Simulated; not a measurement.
# From PBEsol to G0W0: MoS2/WS2 (heterobilayer)

How far does one-shot GW move the PBEsol gap of MoS2/WS2 (heterobilayer)?

Program: an electronic-structure code. Level of theory: PBEsol, then G0W0 on it, plane waves, PAW. Results are calculated unless marked as measured.

This is a report of a sequence of runs, with most program output left out.

## Step 1: The structure

The cell holds 6 atoms: 1 Mo, 4 S and 1 W. Its edges and angles: a = 3.116 Å, b = 3.116 Å, c = 41.200 Å, α = 90.0°, β = 90.0°, γ = 120.0°. Regions: layer 1 (MoS2), 3 atoms (1 Mo and 2 S); layer 2 (WS2), 3 atoms (1 W and 2 S). Vacuum lies along c.

The structure was relaxed with PBEsol-D3(BJ). The runs that relaxed it are not among those shown. Spin-orbit coupling is left out unless a step names it. The default PAW set here is soft_1. Its files were made with PBE; for other functionals the partial waves and projectors stay those of PBE. The Coulomb interaction is cut off across the vacuum.

## Step 2: The PBEsol band structure

The cheap functional maps the bands first; the places of the edges decide which points the dearer methods must see.

This step: DFT, PBEsol, plane waves, PAW.

The input, input.yaml:

```yaml
crystal:
  lattice:
    - [3.1163843718, 0.0, 0.0]
    - [-1.5581921859, 2.6988680339, 0.0]
    - [0.0, 0.0, 41.2]
  atoms:
    - { symbol: Mo, position: [0.3333333333, 0.6666666667, 0.4284835154] }
    - { symbol: S, position: [0.6666666667, 0.3333333333, 0.4664004256] }
    - { symbol: S, position: [0.6666666667, 0.3333333333, 0.3905485319] }
    - { symbol: W, position: [0.6666666667, 0.3333333333, 0.5712424273] }
    - { symbol: S, position: [0.3333333333, 0.6666666667, 0.6094514681] }
    - { symbol: S, position: [0.3333333333, 0.6666666667, 0.5330469004] }
  periodic: [true, true, false]
kpoints:
  mp_grid: { grid: [9, 9, 1] }
  band_path:
    path:
      - [0, 0, 0]
      - [0.5, 0, 0]
      - [0.3333333333333, 0.3333333333333, 0]
      - [0, 0, 0]
    npoints: 10
hamiltonian:
  xc: pbesol
  pseudopotentials: { kind: paw, paw: { folder: "./paw" } }
scf:
  occupations: { method: fermi_dirac, width: 0.02 }
  n_extra_bands: 6
output:
  eigenvalues: true
  write_density: true
  write_potential: true
  elf: true
  volumetric_format: npy
```

Command:

```
dft run input.yaml --threads 3 --pin off --max-ram 92160MiB --backend cuda --events-out ev --progress --plain --runs-dir out --devices 1 --max-vram 13GiB
```

Elapsed: 17 s, on 1 × NVIDIA H100 80GB HBM3 (shared by 6 runs) with 3 threads of AMD EPYC 7R13 (Zen 3), shared host; peak memory 1 GiB.

Numbers from this step:

- filled bands: 26
- gap: 1.080 eV
- valence top at: Γ
- conduction bottom at: k = (0.167, 0.167, 0.000)
- least direct gap: 1.703 eV
- cell height: 41.20 Å
- thickness between outer atoms: 9.019 Å
- ionisation potential (top face): 5.214 eV
- electron affinity (top face): 4.134 eV

The gap is indirect, with the least direct gap 0.62 eV higher.

The electronic bands at the labelled points (eV, zero at the top of the highest nominally filled band):

```tsv
point	band 23	band 24	band 25	band 26	band 27	band 28	band 29	band 30
Γ	-2.00	-2.00	-1.00	0.00	2.25	2.25	2.47	2.47
halfway	-2.34	-1.90	-1.54	-1.43	1.45	1.79	1.98	2.19
M	-1.68	-1.52	-1.47	-1.36	1.81	2.29	2.65	3.03
halfway	-2.87	-2.51	-1.06	-0.88	1.68	2.27	2.51	2.68
K	-2.86	-2.85	-0.73	-0.49	1.22	1.57	2.03	2.95
halfway	-1.87	-1.71	-1.51	-1.41	1.08	1.65	1.95	2.17
Γ	-2.00	-2.00	-1.00	0.00	2.25	2.25	2.47	2.47
```

ELF in the ca plane at fractional y = 0.333, with atoms of S and W within 0.2 Å of it. It is the smooth field of the valence electrons, not physical close to the nuclei.

Ten even steps from '0' (0.00) to '9' (0.94), each cell a mean:
```
00000000000000136898886312588887202454235533
00000000000001368995267423773499500122365662
00000000000001479993037423740189600112562473
00000000000001368996467423774599400232366652
00000000000000135788886222588886113565335424
00000000000000001234542232245531026777532236
00000000000000000001211243112100047887643357
00000000000000001345652222246542026777522236
```
Columns run along c (16.0 Å, from fractional 0.22 to 0.60 of the cell), rows up along a (3.1 Å). Atoms in or near the plane, at fractional coordinates: S at (0.47, 0.67), S at (0.39, 0.67), W at (0.57, 0.67).

Electrostatic potential energy in the ca plane at fractional y = 0.333, with atoms of S and W within 0.2 Å of it. With pseudopotentials it is smooth inside the atoms' cores, unlike the true potential.

Values in eV, 5 rows by 16 columns, each cell a mean:
```
 -5 -33 -13  -9 -32 -13  -2  -5 -31 -34  -6  -2   0   0   0   0
-11 -44 -22 -10 -43 -25  -1  -5 -43 -45  -6  -1   0   0   0   0
 -5 -34 -14  -9 -32 -14  -2  -6 -32 -34  -6  -2   0   0   0   0
 -1  -6 -13 -18  -7  -3  -3 -11 -10 -10 -11  -4   0   0   0   0
 -1  -5 -13 -17  -6  -2  -3 -11  -9  -9 -11  -4   0   0   0   0
```
Columns run along c (16.0 Å, from fractional 0.36 to 0.75 of the cell; values clipped at the 3rd and 97th percentile), rows up along a (3.1 Å). Atoms in or near the plane, at fractional coordinates: S at (0.47, 0.67), S at (0.39, 0.67), W at (0.57, 0.67).

## Step 3: G0W0 on the 9×9×1 mesh

G0W0 replaces the xc potential by the self-energy, built once from these orbitals. Only a window of levels is corrected, while the sums run over the empty bands that the input names.

This step: G0W0 on PBEsol, plane waves, PAW.

input.yaml, the sections that differ from step 2:

```yaml
kpoints:
  mp_grid: { grid: [9, 9, 1] }
scf:
  occupations: { method: fixed }
  convergence: { dr2_threshold: 1.0e-10 }
gw:
  n_empty_bands: 671
  ecut_chi: 90.0
  qp_bands: [v2, c2]
  qp_kpoints: band_edges
  screening: { model: contour_deformation }
# crystal, hamiltonian: as in step 2
# output: removed
```

Wall time 1.7 min (1 × NVIDIA H100 80GB HBM3 (shared by 6 runs) with 3 threads); peak memory 3.2 GiB.

Numbers from this step:

```yaml
bands_summed: 697
plane_waves_in_the_screening_matrix: 717
q_points_in_the_mesh: 81
g0w0_gap_on_the_mesh: 1.818 eV
k_of_the_valence_top: 0, 0, 0
k_of_the_conduction_bottom: 0.1111, 0.2222, 0
starting_gap_on_the_mesh: 1.170 eV
z_at_the_valence_top: 0.7461
z_at_the_conduction_bottom: 0.7464
least_direct_g0w0_gap_on_the_computed_points: 2.478 eV
```

The gap on the mesh goes from 1.17 eV to 1.82 eV, a correction of +0.65 eV. Between the two edge states, bare exchange in place of the xc potential would open the gap by 4.99 eV, and correlation takes back 4.35 eV. The start differs from the 1.08 eV found before because this mesh misses an edge.

Limits: finite bands, cutoff and mesh; coarse mesh for a sheet; no spin-orbit coupling. v1 is the top filled band, c1 the lowest empty one. The levels before and after the correction (eV, zero at the valence-band top of each column):

```tsv
	conduction bottom	valence top
Kohn-Sham	1.17	0.00
G0W0	1.82	0.00
```

```tsv
	level	occupation	energy (eV)
Kohn-Sham	Γ v2	2	-0.996
Kohn-Sham	Γ v1	2	0.000
Kohn-Sham	Γ c1-c2	0	2.250
Kohn-Sham	(0.111 0.222 0) v2	2	-1.541
Kohn-Sham	(0.111 0.222 0) v1	2	-1.451
Kohn-Sham	(0.111 0.222 0) c1	0	1.170
Kohn-Sham	(0.111 0.222 0) c2	0	1.719
G0W0	Γ v2	2	-1.026
G0W0	Γ v1	2	0.000
G0W0	Γ c1-c2	0	2.963
G0W0	(0.111 0.222 0) v2	2	-1.477
G0W0	(0.111 0.222 0) v1	2	-1.505
G0W0	(0.111 0.222 0) c1	0	1.818
G0W0	(0.111 0.222 0) c2	0	2.394
```

The parts of the quasiparticle energy at the two band edges (eV; QP = start + Σx + Σc − Vxc):

```tsv
run	edge	start	Σx	Σc	Vxc	Z	QP
G0W0	valence top	-5.24	-19.26	0.64	-18.54	0.75	-5.33
G0W0	conduction bottom	-4.07	-13.56	-3.71	-17.82	0.75	-3.51
```

The mesh misses an edge: the PBEsol gap is 1.17 eV on it and 1.08 eV over path and its own mesh together. Taking the shift of +0.65 eV as rigid gives 1.73 eV for the zone.

## Step 4: Spin-orbit coupling

Spin-orbit coupling can split or shift the edges; a non-collinear run measures by how much.

This step: DFT, PBEsol with spin-orbit coupling, plane waves, PAW.

Changes to input.yaml since step 3:

```diff
@@ -15,13 +15,23 @@
   mp_grid: { grid: [9, 9, 1] }
+  band_path:
+    path:
+      - [0.0, 0.0, 0.0]
+      - [0.5, 0.0, 0.0]
+      - [0.3333333333, 0.3333333333, 0.0]
+      - [0.1666666667, 0.1666666667, 0.0]
+    npoints: 1
 hamiltonian:
   xc: pbesol
-  pseudopotentials: { kind: paw, paw: { folder: "./paw" } }
+  pseudopotentials: { kind: paw_fr, paw: { folder: "./paw" } }
 scf:
-  occupations: { method: fixed }
-  convergence: { dr2_threshold: 1.0e-10 }
-gw:
-  n_empty_bands: 671
-  ecut_chi: 90.0
-  qp_bands: [v2, c2]
-  qp_kpoints: band_edges
-  screening: { model: contour_deformation }
+  occupations: { method: fermi_dirac, width: 0.02 }
+  n_extra_bands: 12
+magnetization:
+  noncollinear: true
+  spin_orbit: true
+output:
+  eigenvalues: true
+  write_density: true
+  write_potential: true
+  elf: true
+  volumetric_format: npy
```

Run time: 20 s. Hardware: 1 × NVIDIA H100 80GB HBM3 (shared by 6 runs) with 3 threads; peak memory 1.2 GiB.

Numbers from this step:

```
gap                             : 1.039 eV
valence top at                  : Γ
conduction bottom at            : k = (0.167, 0.167, 0.000)
least direct gap                : 1.510 eV
cell height                     : 41.20 Å
thickness between outer atoms   : 9.019 Å
ionisation potential (top face) : 5.201 eV
electron affinity (top face)    : 4.162 eV
```

The gap stands −0.04 eV against PBEsol.

With spin-orbit coupling the PBEsol gap goes from 1.080 eV to 1.039 eV, a change of −0.041 eV, read at the same corners and edge points and on the mesh. Added to the G0W0 gap, 1.728 eV (1.818 eV on the mesh, less 0.090 eV for edges off it), it gives 1.687 eV.

## Step 5: Summary of results

- PBEsol gap: 1.08 eV, indirect
- G0W0 gap on the mesh: 1.82 eV, from k = Γ to k = (0.111, 0.222, 0.000)
- G0W0 gap over the zone (rigid shift): 1.73 eV
- with the spin-orbit change: 1.69 eV
- GW settings: 9×9×1 mesh, 671 empty bands, screening to 90 eV
- known limits: not at the basis limit; coarse mesh for a sheet

**Reading.** G0W0 changes the gap by +0.65 eV, from 1.17 eV to 1.82 eV on the mesh: the valence edge shifts by −0.09 eV and the conduction edge by +0.56 eV on the run's own scale; in a sheet such absolute shifts are far from their band limit. Z is 0.75 and 0.75 at the edges, as usual for well-defined quasiparticles. The GW step took 1.7 min, about 5.8 times the 17 s of the PBEsol step. The run is at finite bands, cutoff and mesh; with a second rung (304 bands and 50 eV gave 1.76 eV, 697 bands and 90 eV 1.82 eV), a line in one over the bands estimates the limit at 1.86 eV on this mesh. The mesh in the plane is coarse for a sheet; gap and any exciton binding can still move on denser ones.

[Paths, hosts, dates, memory and timing lines, banners, echoed tables and standing remarks are left out of the program output.]

[Logs are printed without paths, hosts, clocks, repeated set-up lines and the standing remarks that a program may print on its own settings, such as how far it seeks lower states.]

[Runs of the session that timed out or met a known fault of the program may be left out.]

[Cells called generated may have been cut or substituted from an entry of the Crystallography Open Database or the Materials Project.]

[Hosts, paths, dates, database ids (printed as entryN), source tags and the programs' standing remarks are cut or masked in the printed files.]
